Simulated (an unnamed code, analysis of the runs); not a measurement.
# linear Li chain: one bond drawn out, part 4 of 4

Aim: how does the conductance of a linear Li chain fall as one bond is opened?

unnamed code; DFT revPBE, plane waves, PAW; relaxation of a chain's period (the session's first sound run).

So far, conductance of the junction (G₀): step 4 (the open system, stretch of the bond -0.2 Å, k-mesh 1×1×4) 0.996; step 7 (stretch of the bond 0.7 Å, k-mesh 1×1×3) 0.943; step 8 (stretch of the bond 1.2 Å, k-mesh 1×1×3) 0.825; step 9 (stretch of the bond 1.8 Å, k-mesh 1×1×3) 0.614; step 11 (stretch of the bond 2.5 Å, k-mesh 1×1×3) 0.341.

### Step 12. The open system, stretch of the bond 3.3 Å, k-mesh 1×1×3

Level of this step: DFT revPBE, plane waves, PAW; transmission of a junction in a chain (unnamed code).

The bond is now opened by 3.3 Å, the other bonds kept.

The cell differs from the one that the last finished run ended in (c 41.996 → 42.796 Å).

input.yaml reads:

```yaml
crystal:
  lattice:
    - [7.5, 0.0, 0.0]
    - [0.0, 7.5, 0.0]
    - [0.0, 0.0, 42.79553301]
  atoms:
    - { symbol: Li, position: [0.5, 0.5, 0.0] }
    - { symbol: Li, position: [0.5, 0.5, 0.070991473] }
    - { symbol: Li, position: [0.5, 0.5, 0.141982946] }
    - { symbol: Li, position: [0.5, 0.5, 0.212974419] }
    - { symbol: Li, position: [0.5, 0.5, 0.283965892] }
    - { symbol: Li, position: [0.5, 0.5, 0.354957365] }
    - { symbol: Li, position: [0.5, 0.5, 0.503059689] }
    - { symbol: Li, position: [0.5, 0.5, 0.574051162] }
    - { symbol: Li, position: [0.5, 0.5, 0.645042635] }
    - { symbol: Li, position: [0.5, 0.5, 0.716034108] }
    - { symbol: Li, position: [0.5, 0.5, 0.787025581] }
    - { symbol: Li, position: [0.5, 0.5, 0.858017054] }
    - { symbol: Li, position: [0.5, 0.5, 0.929008527] }
kpoints:
  mp_grid: { grid: [1, 1, 3] }
scf:
  occupations: { method: fermi_dirac, width: 0.05 }
hamiltonian:
  xc: revpbe
output:
  transmission:
    e_range: [-2, 2]
    de: 0.035
    kmesh: [1, 1]
    reduced_basis: true
    leads: [[12, 0]]
  dos: { projected: true, e_range: [-4, 3] }
  write_potential: true
  write_density: true
  volumetric_format: npy
```

Command:

```
$ dft run input.yaml --threads 4 --pin off --max-ram 8192MiB --backend cpu --events-out ev --progress --plain --runs-dir out
```

Numbers of over 12 decimals in the logs are rounded to 6 here.

Log:

```text
[...]
Crystal: 13 atoms, lattice volume = 2407.249 Å³
Basis set: ecut = 420 eV, 47103 PW (Γ)
Bands: 33, of which v1, the nominal top of the filled ones, is band 20 counted from 1 (19 counted from 0)
Symmetry: 16 space group operations
[...]
k-points: 2 of 3
[...]
basis      : 497 plane waves across, 53 finite elements along
  points     : 1, standing for a mesh of 1 x 1
[...]
filled         : 4.3 meV over the level at which it is neutral
    channels       : 1.000000e0 a spin
[...]
junction   : crystal 0 to crystal 0, -1.52 to 38.24 Å
    transmission   : 1.248831e-1 a spin
[...]
conductance    : 1.6909e13 S/m² at 300 K (1.6887e13 on every other energy)
[...]
resistance     : 5.1881e-2 Ω µm² beyond half of each lead's own
[key lines of the parts left out:]
SCF converged after 9 iterations
Free energy (F): -2656.433260 eV
Fermi energy:    -2.709714 eV
```

Elapsed: 22 s, on 4 threads of AMD EPYC 7R43, shared host; peak memory 1.7 GiB; 80 s of CPU time.

The conductance is 0.123 G₀, with 1 channel a spin open in the lead. The conductance is 0.36 times that of the last run that gave one. The lead's Hamiltonian steps by 8.7 meV, which the program lets pass, though it counts in the error estimate.

### Step 13. Transmission, stretch of the bond 4.2 Å, k-mesh 1×1×3

The bond is now opened by 4.2 Å, the other bonds kept.

The cell differs from the one that the last finished run ended in (c 42.796 → 43.696 Å).

input.yaml, the sections that differ from step 12:

```yaml
crystal:
  lattice:
    - [7.5, 0.0, 0.0]
    - [0.0, 7.5, 0.0]
    - [0.0, 0.0, 43.69553301]
  atoms:
    - { symbol: Li, position: [0.5, 0.5, 0.0] }
    - { symbol: Li, position: [0.5, 0.5, 0.069529257] }
    - { symbol: Li, position: [0.5, 0.5, 0.139058513] }
    - { symbol: Li, position: [0.5, 0.5, 0.20858777] }
    - { symbol: Li, position: [0.5, 0.5, 0.278117026] }
    - { symbol: Li, position: [0.5, 0.5, 0.347646283] }
    - { symbol: Li, position: [0.5, 0.5, 0.513295204] }
    - { symbol: Li, position: [0.5, 0.5, 0.582824461] }
    - { symbol: Li, position: [0.5, 0.5, 0.652353717] }
    - { symbol: Li, position: [0.5, 0.5, 0.721882974] }
    - { symbol: Li, position: [0.5, 0.5, 0.79141223] }
    - { symbol: Li, position: [0.5, 0.5, 0.860941487] }
    - { symbol: Li, position: [0.5, 0.5, 0.930470743] }
# kpoints, scf, hamiltonian, output: as in step 12
```

Log:

```text
[...]
Crystal: 13 atoms, lattice volume = 2457.874 Å³
Basis set: ecut = 420 eV, 48051 PW (Γ)
Bands: 33, of which v1, the nominal top of the filled ones, is band 20 counted from 1 (19 counted from 0)
Symmetry: 16 space group operations
[...]
k-points: 2 of 3
[...]
basis      : 497 plane waves across, 55 finite elements along
  points     : 1, standing for a mesh of 1 x 1
[...]
filled         : 4.2 meV over the level at which it is neutral
    channels       : 1.000000e0 a spin
[...]
junction   : crystal 0 to crystal 0, -1.52 to 39.14 Å
    transmission   : 3.378161e-2 a spin
[...]
conductance    : 4.5708e12 S/m² at 300 K (4.5650e12 on every other energy)
[...]
resistance     : 2.1152e-1 Ω µm² beyond half of each lead's own
[key lines of the parts left out:]
SCF converged after 9 iterations
Free energy (F): -2656.426888 eV
Fermi energy:    -2.705146 eV
```

Run time: 23 s. Hardware: 4 threads; peak memory 1.8 GiB; 82 s of CPU time.

Transmission, one spin against energy, zero at the Fermi level:

```
energy (eV)  transmission, one spin
     -2.000                       0
     -1.790                       0
     -1.615                       0
     -1.405                       0
     -1.195                       0
     -0.985                       0
     -0.810                       0
     -0.600                 0.00454
     -0.390                  0.0109
     -0.215                  0.0209
     -0.005                  0.0338
      0.205                  0.0290
      0.415                  0.0322
      0.590                  0.0442
      0.800                  0.0715
      1.010                   0.122
      1.185                   0.207
      1.325                   0.293
      1.395                       0
      1.605                       0
      1.815                 0.00294
```

The conductance is 0.0332 G₀, with 1 channel a spin open in the lead. The conductance is 0.27 times that of the last run that gave one. The lead's Hamiltonian steps by 9.1 meV, which the program lets pass, though it counts in the error estimate.

### Step 14. Side by side

Times are for 4 threads of AMD EPYC 7R43, shared host. The series side by side:

```
no.  stretch of the bond (Å)  conductance at 300 K (G₀)  time  memory (GiB)
  1                     -0.2                     0.9965  22 s           2.0
  2                      0.3                     0.9904  22 s           2.0
  3                      0.7                     0.9432  22 s           1.6
  4                      1.2                     0.8252  22 s           1.7
  5                      1.8                     0.6145  24 s           1.7
  6                      2.5                     0.3410  22 s           1.7
  7                      3.3                     0.1228  22 s           1.7
  8                      4.2                    0.03318  23 s           1.8
```

The runs together. The transmission by energy, zero at the Fermi level:

```
energy (eV)   -0.2    0.3     1.2     1.8      3.3      4.2
    -2.0000      0      0       0       0        0        0
    -1.7550      0      0       0       0        0        0
    -1.5100      0      0       0       0        0        0
    -1.2650      0      0       0       0        0        0
    -0.9850      0      0       0       0        0        0
    -0.7400  0.765  0.580  0.0651  0.0214  0.00140   2.8e-4
    -0.4950  0.984  0.962   0.564   0.308   0.0359  0.00811
    -0.2500  0.994  0.983   0.736   0.484   0.0735   0.0180
    -0.0050  0.997  0.991   0.828   0.619    0.125   0.0338
     0.2400  0.996  0.989   0.795   0.563    0.102   0.0287
     0.4850  0.997  0.991   0.824   0.606    0.119   0.0359
     0.7650  0.999  0.997   0.912   0.756    0.195   0.0658
     1.0100  1.000  1.000   0.980   0.908    0.321    0.122
     1.0450  1.000  1.000   0.988   0.929    0.348    0.135
     1.0800  1.000  1.000   0.994   0.950    0.378    0.150
     1.1500  0.999  0.999   1.000   0.986    0.450    0.185
     1.2200  0.998  0.997   0.988   1.000    0.541    0.231
     1.2550  0.996  0.994   0.969   0.990    0.593    0.256
     1.5000      0      0       0       0        0        0
     1.7450      0      0       0       0        0        0
```

### Step 15. The trend

This step: exponential fit of the tunnelling conductance (analysis of the runs above).

A straight line through the logarithm tests for exponential decay.

Conductance of the junction against stretch of one bond:

```
stretch of one bond (Å)  conductance of the junction (G₀)
                  1.800                             0.614
                  2.500                             0.341
                  3.300                             0.123
                  4.200                            0.0332
```

Least-squares line through the logarithm of the conductance of the junction (ln values against stretch of one bond). The fit:

```
slope  intercept  r.m.s. residual  points
-1.23      1.861           0.1197       4
```

By hand, from the two widest gaps: β = ln(0.123 / 0.0332) / 0.9 Å = 1.45 per Å. With G ∝ exp(−2κd), κ = 0.727 Å⁻¹, and a flat barrier of ħ²κ²/2m = 3.81 eV·Å² × κ² = 2.01 eV would give it.

### Step 16. The same system on other settings: output.transmission.reduced_basis = false

This step: DFT revPBE, plane waves, PAW; transmission of a junction in a chain; changed: output.transmission.reduced_basis = false (unnamed code).

The atoms of the transmission run (1.2 Å) are kept and the input is varied, to see whether the result depends on it.

input.yaml reads:

```yaml
crystal:
  lattice:
    - [7.5, 0.0, 0.0]
    - [0.0, 7.5, 0.0]
    - [0.0, 0.0, 40.69553301]
  atoms:
    - { symbol: Li, position: [0.5, 0.5, 0.0] }
    - { symbol: Li, position: [0.5, 0.5, 0.074654826] }
    - { symbol: Li, position: [0.5, 0.5, 0.149309651] }
    - { symbol: Li, position: [0.5, 0.5, 0.223964477] }
    - { symbol: Li, position: [0.5, 0.5, 0.298619303] }
    - { symbol: Li, position: [0.5, 0.5, 0.373274129] }
    - { symbol: Li, position: [0.5, 0.5, 0.47741622] }
    - { symbol: Li, position: [0.5, 0.5, 0.552071046] }
    - { symbol: Li, position: [0.5, 0.5, 0.626725871] }
    - { symbol: Li, position: [0.5, 0.5, 0.701380697] }
    - { symbol: Li, position: [0.5, 0.5, 0.776035523] }
    - { symbol: Li, position: [0.5, 0.5, 0.850690349] }
    - { symbol: Li, position: [0.5, 0.5, 0.925345174] }
kpoints:
  mp_grid: { grid: [1, 1, 3] }
scf:
  occupations: { method: fermi_dirac, width: 0.05 }
hamiltonian:
  xc: revpbe
output:
  transmission:
    e_range: [-2, 2]
    de: 0.035
    kmesh: [1, 1]
    reduced_basis: false
    leads: [[12, 0]]
  dos: { projected: true, e_range: [-4, 3] }
  write_potential: true
  write_density: true
  volumetric_format: npy
```

Log:

```text
[...]
Crystal: 13 atoms, lattice volume = 2289.124 Å³
Basis set: ecut = 420 eV, 44849 PW (Γ)
Bands: 33, of which v1, the nominal top of the filled ones, is band 20 counted from 1 (19 counted from 0)
Symmetry: 16 space group operations
[...]
k-points: 2 of 3
[...]
SCF iter   1: F=—  HF=-2656.664414 eV  |F-HF|=—  |Δ(HF+E_count)|=         —  Δρ=1.05e-3  dr2=6.41e-1  ethr=1.77e-3  ⟨swp⟩=21.0  Hψ=601  notcnv=0
[...]
SCF iter   8: F=-2656.596955 eV  HF=-2656.596955 eV  |F-HF|=4.52e-9  |Δ(HF+E_count)|=   1.91e-7  Δρ=6.34e-7  dr2=3.77e-8  ethr=2.56e-10  ⟨swp⟩=15.0  Hψ=338  notcnv=0
SCF 1 converged in 8 iterations: F = -2656.596955 eV  dr2 = 3.77e-8
[...]
transmission: 12 of 51 steps passed
transmission: 20 of 51 steps passed
[...]
transmission: 51 of 51 steps passed
[...]
SCF converged after 8 iterations
Free energy (F): -2656.596955 eV
[...]
Internal energy: -2656.517648 eV  (E = F + TS)
E sigma→0 (E₀):  -2656.557301 eV
Entropy (-TS):   -0.079307 eV (-6.101 meV/atom)
Fermi energy:    -2.736551 eV
[...]
--- Band table (eV) ---
  k-point 0: bands = [... 16 lower, -3.2136, -3.1524, -2.8700, -2.8141, -2.4269, -2.3523, -1.8910, -1.8512, ... 9 higher]
  k-point 1: bands = [... 16 lower, -3.2633, -3.0873, -2.9632, -2.7073, -2.5481, -2.2223, -2.0409, -1.7047, ... 9 higher]
--- Transmission ---
  basis      : 497 plane waves across, 51 finite elements along
  points     : 1, standing for a mesh of 1 x 1
[...]
filled         : 4.3 meV over the level at which it is neutral
    channels       : 1.000000e0 a spin
[...]
junction   : crystal 0 to crystal 0, -1.52 to 36.14 Å
    transmission   : 8.277960e-1 a spin
    conductance    : 1.1366e14 S/m² at 300 K (1.1363e14 on every other energy)
[...]
resistance     : 1.5386e-3 Ω µm² beyond half of each lead's own
```

It took 4.1 min on 4 threads; peak memory 3.1 GiB.

Numbers from this step:

```yaml
energy_at_zero_smearing: -2656.5573 eV
transmission_at_the_energy_nearest_the_fermi_level_one_spin: 0.8278
step_of_the_lead_s_hamiltonian: 4.2 meV
conductance_of_the_junction: 0.8252 G₀
```

Transmission, one spin against energy, zero at the Fermi level:

```
energy (eV)  transmission, one spin
     -2.000                       0
     -1.790                       0
     -1.615                       0
     -1.405                       0
     -1.195                       0
     -0.985                       0
     -0.810                       0
     -0.600                   0.431
     -0.390                   0.634
     -0.215                   0.762
     -0.005                   0.828
      0.205                   0.799
      0.415                   0.808
      0.590                   0.856
      0.800                   0.923
      1.010                   0.980
      1.150                   1.000
      1.185                   0.997
      1.395                       0
      1.605                       0
      1.815                   0.238
```

It took 4.1 min against 22 s for the run it varies, and the conductance is 0.825 G₀ against 0.825 G₀.

The transmission at the energy nearest the Fermi level, one spin, channels at the energy nearest the Fermi level, one spin, step of the lead's Hamiltonian and conductance of the lead as this run defines it stay within 0.2 % plus 0.001 of the run it varies.

### Step 17. Results

```yaml
conductance_bond_stretched_by_minus_0p2_a: 0.996 G₀
conductance_bond_stretched_by_0p3_a: 0.990 G₀
conductance_bond_stretched_by_0p7_a: 0.943 G₀
conductance_bond_stretched_by_1p2_a: 0.825 G₀
conductance_bond_stretched_by_1p8_a: 0.614 G₀
conductance_bond_stretched_by_2p5_a: 0.341 G₀
conductance_bond_stretched_by_3p3_a: 0.123 G₀
conductance_bond_stretched_by_4p2_a: 0.0332 G₀
mean_slope_of_ln_g_over_the_4_widest_gaps: 1.23 per Å, one decade in 1.87 Å
```

**Reading.** The conductance falls from 0.996 G₀ to 0.0332 G₀ as the bond goes from -0.2 to 4.2 Å of stretch. The fit over the 4 widest gaps begins near contact or bends, so its slope of 1.23 per Å is a mean and no vacuum decay constant. The other bonds were kept at the relaxed length, so the jump to contact of a real chain is absent. Transport is coherent and elastic here: the atoms are frozen, so scattering by vibrations plays no part. A cell with an odd number of electrons ran without spin; a level of the scatterer near the Fermi level could split if spin were allowed. The lead's cell of one atom keeps the chain straight and evenly spaced; a zigzag or dimerised form may lie lower.

[Logs are printed without paths, hosts, clocks, repeated set-up lines and the standing remarks that a program may print on its own settings, such as how far it seeks lower states.]

[Hosts, paths, dates, database ids (printed as entryN), source tags and the programs' standing remarks are cut or masked in the printed files.]
